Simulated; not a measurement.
## Li wire along [111], 5 atoms a period: bands by functional and under strain

Aim: is the Li wire along [111], 5 atoms a period a metal or a semiconductor?

Main program and level: unnamed code; DFT PBE, plane waves, PAW; relaxation of a wire's period, in the first sound run; inputs show where later runs differ.

Most raw output is cut from this account.

## Step 1: The structure

The cell holds 5 atoms: 5 Li. Its edges and angles: a = 11.665 Å, b = 11.013 Å, c = 2.979 Å, α = 90.0°, β = 90.0°, γ = 90.0°. Vacuum lies along a and b. The structure's axis is c.

## Step 2: Relaxation of atoms and period

Band widths follow the bond lengths, so the wire is relaxed first. The atoms and the third cell vector are free; the box across stays fixed as vacuum. A Fermi-Dirac smearing is set since the result may be a metal. The pressure printed is a third of the stress's trace over the whole box, vacuum included; only the stress along the axis is relaxed.

input.yaml

```yaml
crystal:
  lattice:
    - [11.665, 0.0, 0.0]
    - [0.0, 11.013, 0.0]
    - [0.0, 0.0, 2.979127389]
  atoms:
    - { symbol: Li, position: [0.499995485, 0.43624572, 0.0] }
    - { symbol: Li, position: [0.499995485, 0.691285059, 0.333333333] }
    - { symbol: Li, position: [0.708520759, 0.308726051, 0.333333333] }
    - { symbol: Li, position: [0.29147021, 0.56376539, 0.666666667] }
    - { symbol: Li, position: [0.708520759, 0.56376539, 0.666666667] }
kpoints:
  mp_grid: { grid: [1, 1, 27] }
scf:
  occupations: { method: fermi_dirac, width: 0.05 }
hamiltonian:
  xc: pbe
relax:
  cell: { fix: [a, b, alpha, beta, gamma] }
  max_steps: 60
```

Started as:

```
> dft run input.yaml --threads 8 --pin off --max-ram 16384MiB --backend cpu --events-out ev --progress --plain --runs-dir out
```

It took 14 s on 8 threads of AMD EPYC 9R14 (Zen 4), shared host; peak memory 0.68 GiB.

Relaxation path:

```
step  energy less that of the first step (eV)  largest force component (eV/Å)  pressure (GPa)  volume (Å³)
   1                                   0.0000                          0.2225           -0.14       382.72
   2                                  -0.0677                          0.0564            0.03       386.36
   3                                  -0.0858                          0.0438            0.06       389.93
   4                                  -0.0999                          0.0215            0.01       393.30
   5                                  -0.1109                          0.0334           -0.06       395.37
   6                                  -0.1199                          0.0302           -0.10       396.64
   7                                  -0.1258                          0.0268           -0.12       397.07
   8                                  -0.1329                          0.0264           -0.12       396.24
   9                                  -0.1354                          0.0501           -0.06       394.74
  10                                  -0.1400                          0.0330           -0.11       393.06
  11                                  -0.1382                          0.0609           -0.05       393.01
  12                                  -0.1411                          0.0084           -0.09       393.25
  13                                  -0.1412                          0.0031           -0.09       393.07
  14                                  -0.1413                          0.0026           -0.08       392.99
  15                                  -0.1414                          0.0026           -0.08       392.93
 16*                                  -0.1414                          0.0026           -0.08       392.93
```

Relaxation steps marked * repeat the geometry before them on a plane-wave basis chosen anew for their cell, so energy and pressure can jump there. Relaxation step 11 was tried and not accepted.

```
cell as run  before  after  change
      c (Å)   2.979  3.059  +2.7 %
```

The atoms that moved most (Å, along periodic axes as changes of fractional coordinates times the final cell, across vacuum about the mean position):

```
atom      dx      dy      dz  length
 Li3   0.788   1.347  -0.096   1.564
 Li4  -0.067  -1.246   0.387   1.306
 Li2  -0.715  -0.737  -0.104   1.032
 Li5  -0.486   0.777   0.401   1.000
 Li1   0.480  -0.141  -0.588   0.772
```

Numbers from this step:

```yaml
energy_at_zero_smearing: -1021.2552 eV
cell_length_along_the_wire: 3.059 Å
```

The cell's length comes to 3.059 Å with spin left out.

## Step 3: The perfect wire

This step: DFT PBE, plane waves, PAW; channels and complex bands of a perfect wire.

At the relaxed period the Bloch states of the perfect wire are found at each energy: those that move forward count the open channels, and those that decay describe how a disturbance dies away inside the wire itself. An energy step of 0.035 eV is under the 0.039 eV that the program asks for its thermal average at 300 K.

input.yaml

```yaml
crystal:
  lattice:
    - [11.665, 0.0, 0.0]
    - [0.0, 11.013, 0.0]
    - [0.0, 0.0, 3.0585818592]
  atoms:
    - { symbol: Li, position: [0.541111066, 0.423478632, 0.80781046] }
    - { symbol: Li, position: [0.43869594, 0.624323559, 0.299403374] }
    - { symbol: Li, position: [0.776114365, 0.431052462, 0.302004243] }
    - { symbol: Li, position: [0.285752545, 0.450633401, 0.793149476] }
    - { symbol: Li, position: [0.666828782, 0.634299557, 0.797632447] }
kpoints:
  mp_grid: { grid: [1, 1, 27] }
  band_path: { path: ["Γ", Z], npoints: 50 }
scf:
  occupations: { method: fermi_dirac, width: 0.05 }
hamiltonian:
  xc: pbe
output:
  transmission:
    e_range: [-2, 2]
    de: 0.035
    kmesh: [1, 1]
    reduced_basis: true
    leads: [[0, 0]]
  dos: { e_range: [-5, 4] }
  write_potential: true
  write_density: true
  volumetric_format: npy
  elf: true
```

Wall time 41 s (8 threads); peak memory 1.6 GiB; 3.9 min of CPU time.

This step gave:

```yaml
channels_at_the_energy_nearest_the_fermi_level_one_spin: 4
conductance_of_the_lead_as_this_run_defines_it: 3.734 G₀
band_gap: 0 eV
```

The open channels of the lead, one spin by energy, zero at the Fermi level:

```
energy (eV)  open channels of the lead, one spin
      -2.00                                    1
      -1.90                                    1
      -1.79                                    1
      -1.69                                    1
      -1.58                                    2
      -1.48                                    2
      -1.37                                    2
      -1.23                                    2
      -1.12                                    2
      -1.02                                    2
      -0.92                                    2
      -0.81                                    2
      -0.70                                    3
      -0.60                                    3
      -0.49                                    3
      -0.39                                    3
      -0.28                                    3
      -0.18                                    4
      -0.07                                    4
      -0.01                                    4
       0.07                                    3
       0.17                                    3
       0.28                                    3
       0.38                                    4
       0.48                                    4
       0.59                                    5
       0.69                                    6
       0.80                                    6
       0.91                                    5
       1.01                                    4
       1.11                                    4
       1.22                                    5
       1.36                                    5
       1.47                                    4
       1.57                                    4
       1.68                                    4
       1.78                                    4
       1.89                                    4
       1.99                                    4
```

The slowest values at each energy, most degenerate partners merged, listed up to 1.5 1/Å. Im kz of the slowest decaying states against energy, zero at the Fermi level:

```
energy (eV)  decay 1 (Å⁻¹)  decay 2 (Å⁻¹)  decay 3 (Å⁻¹)  decay 4 (Å⁻¹)
     -2.000          0.381          0.631          0.711          0.839
     -1.790          0.270          0.577          0.667          0.805
     -1.615          0.109          0.527          0.628          0.775
     -1.405          0.460          0.578          0.738          0.751
     -1.195          0.380          0.522          0.699          0.712
     -0.985          0.276          0.460          0.657          0.670
     -0.810          0.137          0.400          0.619          0.633
     -0.600          0.313          0.570          0.586          0.699
     -0.390          0.187          0.516          0.535          0.658
     -0.215          0.466          0.489          0.621          0.669
     -0.005          0.396          0.427          0.574          0.624
      0.205         0.0312          0.309          0.355          0.522
      0.415          0.183          0.263          0.465          0.523
      0.590          0.149          0.411          0.474          0.689
      0.800          0.334          0.407          0.645          0.756
      1.010         0.0241          0.234          0.327          0.598
      1.185         0.0832         0.0966          0.239          0.556
      1.395         0.0227          0.146          0.500          0.644
      1.605          0.172          0.438          0.599          0.648
      1.815          0.107          0.187          0.364          0.551
```

Electronic bands along the path, in eV, zero at the Fermi level:

```
  point  band 6  band 7  band 8  band 9  band 10  band 11
      Γ   -2.68   -1.58   -0.75   -0.27     0.53     0.67
halfway   -1.94   -0.84    0.01    0.58     1.31     1.65
      Z    0.03    0.35    0.84    1.00     2.31     3.26
```

Valence density in the ca plane at fractional y = 0.423, with atoms of Li within 0.2 Å of it. It is the smooth field of the valence electrons, not physical close to the nuclei.

Ten steps, logarithmic in the rise over the least value, from '0' (0.0 e/Å³) to '9' (6.6 e/Å³), each cell a mean:
```
0000000000000000
0000000000000000
0000000000000000
0000111000000000
1136887521011111
1147998621111111
1112443211111111
1111111111111111
1111111111111111
1111111111124542
3111111111379997
2111111111268885
1111111111111211
1111111111111111
1111111111111111
1111111111112221
1111111111367874
1100000001257764
0000000000011110
0000000000000000
0000000000000000
0000000000000000
0000000000000000
0000000000000000
```
Columns run along c (3.1 Å), rows up along a (11.7 Å). Atoms in or near the plane, at fractional coordinates: Li at (0.81, 0.54), Li at (0.30, 0.78).

Electrostatic potential energy in the ca plane at fractional y = 0.423, with atoms of Li within 0.2 Å of it. With pseudopotentials it is smooth inside the atoms' cores, unlike the true potential.

Ten even steps from '0' (-30 eV) to '9' (1 eV), each cell a mean:
```
9999999999999999
9999999999999999
9999888999999999
8887666788899999
8741000257889998
8630000147889998
8876445678999999
9999888999999999
9999999999998889
7899999988764446
4789999887300001
5789999987521012
8899999998877677
9999999999999999
9999999999998899
8899999998776667
6889999887410013
6788999887421013
8889999988776667
9999999999988888
9999999999999999
9999999999999999
9999999999999999
9999999999999999
```
Columns run along c (3.1 Å; values clipped at the 3rd and 97th percentile), rows up along a (11.7 Å). Atoms in or near the plane, at fractional coordinates: Li at (0.81, 0.54), Li at (0.30, 0.78).

ELF in the ca plane at fractional y = 0.423, with atoms of Li within 0.2 Å of it. It is the smooth field of the valence electrons, not physical close to the nuclei.

Values in units of 1e-1, 24 rows by 16 columns, each cell a mean:
```
4.0 3.9 3.9 3.8 3.8 3.8 3.8 3.8 3.9 4.0 4.0 4.0 4.1 4.1 4.1 4.0
6.2 5.8 5.5 5.1 4.9 4.8 4.9 5.2 5.6 6.0 6.3 6.5 6.6 6.7 6.6 6.4
6.9 5.3 3.6 2.5 1.9 1.8 2.0 2.8 4.2 5.9 7.3 8.0 8.3 8.4 8.3 7.9
3.6 1.1 0.3 0.2 0.7 1.0 0.5 0.2 0.5 1.7 4.9 7.9 8.8 9.0 8.7 7.1
0.6 0.1 1.7 6.8 8.9 9.1 8.5 5.1 0.7 0.2 1.4 6.1 8.9 9.0 8.4 4.4
0.8 0.1 2.5 8.1 9.6 9.7 9.3 6.5 1.1 0.2 1.6 6.4 9.0 9.0 8.6 4.6
4.5 1.7 0.6 1.0 2.0 2.3 1.6 0.7 0.8 2.4 5.8 8.3 8.9 9.0 8.8 7.7
7.8 7.0 5.7 4.6 4.0 3.8 4.1 4.9 6.1 7.3 8.0 8.2 8.2 8.2 8.2 8.1
5.3 6.4 7.2 7.5 7.6 7.7 7.6 7.5 7.1 6.3 5.2 4.2 3.6 3.4 3.6 4.3
0.4 1.3 3.5 5.9 7.0 7.3 6.9 5.6 3.1 1.1 0.4 1.0 2.3 2.8 2.2 0.8
1.7 0.1 0.8 3.3 6.0 6.4 5.7 2.8 0.6 0.1 2.4 8.1 9.4 9.7 9.4 7.5
0.8 0.2 1.1 3.9 6.0 6.4 5.8 3.4 0.9 0.2 1.2 5.5 7.9 8.2 7.7 4.8
1.3 2.7 4.8 6.4 7.0 7.2 7.0 6.2 4.5 2.5 1.1 0.6 0.7 0.9 0.7 0.6
6.7 7.4 7.7 7.9 7.9 8.0 7.9 7.8 7.6 7.2 6.6 5.8 5.2 5.1 5.4 6.0
7.0 7.9 8.4 8.6 8.6 8.6 8.6 8.5 8.1 7.4 6.3 5.2 4.5 4.4 4.9 5.8
1.5 3.8 7.1 8.7 9.1 9.2 8.9 7.9 5.1 2.2 0.8 0.6 1.0 1.1 0.7 0.6
0.3 0.4 2.9 7.6 9.2 9.2 8.6 4.8 0.9 0.2 1.5 5.8 8.0 8.2 7.1 3.0
0.2 0.2 2.2 7.1 9.1 9.1 8.3 4.0 0.5 0.2 1.5 6.0 8.3 8.5 7.2 3.1
0.5 1.9 5.4 8.3 9.0 9.1 8.7 6.8 3.0 0.8 0.2 0.3 0.8 0.9 0.4 0.2
4.3 6.2 7.7 8.3 8.6 8.6 8.5 8.0 6.9 5.0 3.3 2.2 1.7 1.6 1.9 2.8
6.0 6.4 6.7 7.0 7.1 7.1 7.0 6.8 6.5 6.1 5.7 5.3 5.0 5.0 5.2 5.5
4.3 4.3 4.4 4.4 4.5 4.5 4.4 4.4 4.4 4.3 4.2 4.2 4.1 4.1 4.1 4.2
2.4 2.4 2.4 2.4 2.4 2.4 2.4 2.4 2.4 2.4 2.5 2.5 2.5 2.5 2.5 2.4
2.3 2.3 2.3 2.3 2.3 2.3 2.3 2.3 2.3 2.3 2.3 2.3 2.3 2.3 2.3 2.3
```
Columns run along c (3.1 Å), rows up along a (11.7 Å). Atoms in or near the plane, at fractional coordinates: Li at (0.81, 0.54), Li at (0.30, 0.78).

By hand: the program gives 2.2519 × 10^14 S/m² over the cell's cross-section of 128.47 Å² = 1.285 × 10^-18 m², so one cell conducts 2.893 × 10^-4 S. Divided by G0 = 2e²/h = 7.748 × 10^-5 S this is 3.73 G0, a resistance of 3.46 kΩ.

At the computed energy nearest the Fermi level there are 4 channels a spin, and the thermal average gives 3.73 G₀.

## Step 4: Levels at the same atoms, level LDA, cutoff 420 eV

This step: DFT LDA, plane waves, PAW; bands of a perfect wire at the PBE geometry.

The atoms stay at the PBE geometry and the functional changes. At fixed atoms LDA and the gradient-corrected functionals usually give like bands; this run checks that. Against the first PBE run of this kind, the mesh along the wire has 20 points against 27.

input.yaml, the sections that differ from step 3:

```yaml
kpoints:
  mp_grid: { grid: [1, 1, 20] }
  band_path: { path: ["Γ", Z], npoints: 50 }
hamiltonian:
  xc: lda
# crystal, scf: as in step 3
# output: removed
```

It took 2 s on 8 threads; peak memory 0.71 GiB; 14 s of CPU time.

Numbers from this step:

```
energy at zero smearing : -1005.8259 eV
```

The electronic bands at the labelled points (eV, zero at the Fermi level):

```
  point  band 6  band 7  band 8  band 9  band 10  band 11
      Γ   -2.66   -1.57   -0.75   -0.28     0.51     0.64
halfway   -1.93   -0.84    0.01    0.57     1.29     1.62
      Z    0.00    0.32    0.81    0.97     2.28     3.23
```

Bands cross the Fermi level, as under PBE at the relaxed period.

## Step 5: Another level of theory, level PBEsol, cutoff 420 eV

This step: DFT PBEsol, plane waves, PAW; bands of a perfect wire at the PBE geometry.

input.yaml: that of step 4 with these lines changed.

```diff
@@ -17,2 +17,2 @@
 hamiltonian:
-  xc: lda
+  xc: pbesol
```

Elapsed: 2 s, on 8 threads; peak memory 0.74 GiB; 14 s of CPU time.

The electronic bands at the labelled points (eV, zero at the Fermi level):

```
  point  band 6  band 7  band 8  band 9  band 10  band 11
      Γ   -2.69   -1.58   -0.76   -0.29     0.51     0.65
halfway   -1.96   -0.84    0.01    0.57     1.30     1.64
      Z    0.01    0.34    0.84    1.00     2.31     3.25
```

Bands cross the Fermi level, as under PBE at the relaxed period.

## Step 6: Levels at the same atoms, level r2SCAN, cutoff 500 eV

This step: DFT r2SCAN, plane waves, PAW; bands of a perfect wire at the PBE geometry.

The atoms stay at the PBE geometry and the functional changes. r2SCAN also reads the kinetic-energy density; it often gives larger moments and wider gaps than PBE, at a higher cost. Against the first PBE run of this kind, the cutoff is 500 eV against 420 and the mesh along the wire has 20 points against 27.

input.yaml: that of step 5 with these lines changed.

```diff
@@ -17,2 +17,2 @@
 hamiltonian:
-  xc: pbesol
+  xc: r2scan
```

Wall time 4.7 s (8 threads); peak memory 0.95 GiB.

Bands cross the Fermi level, as under PBE at the relaxed period.

[end of part 1 of 2]

[Logs are printed without paths, hosts, clocks, repeated set-up lines and the standing remarks that a program may print on its own settings, such as how far it seeks lower states.]

[Hosts, paths, dates, database ids (printed as entryN), source tags and the programs' standing remarks are cut or masked in the printed files.]
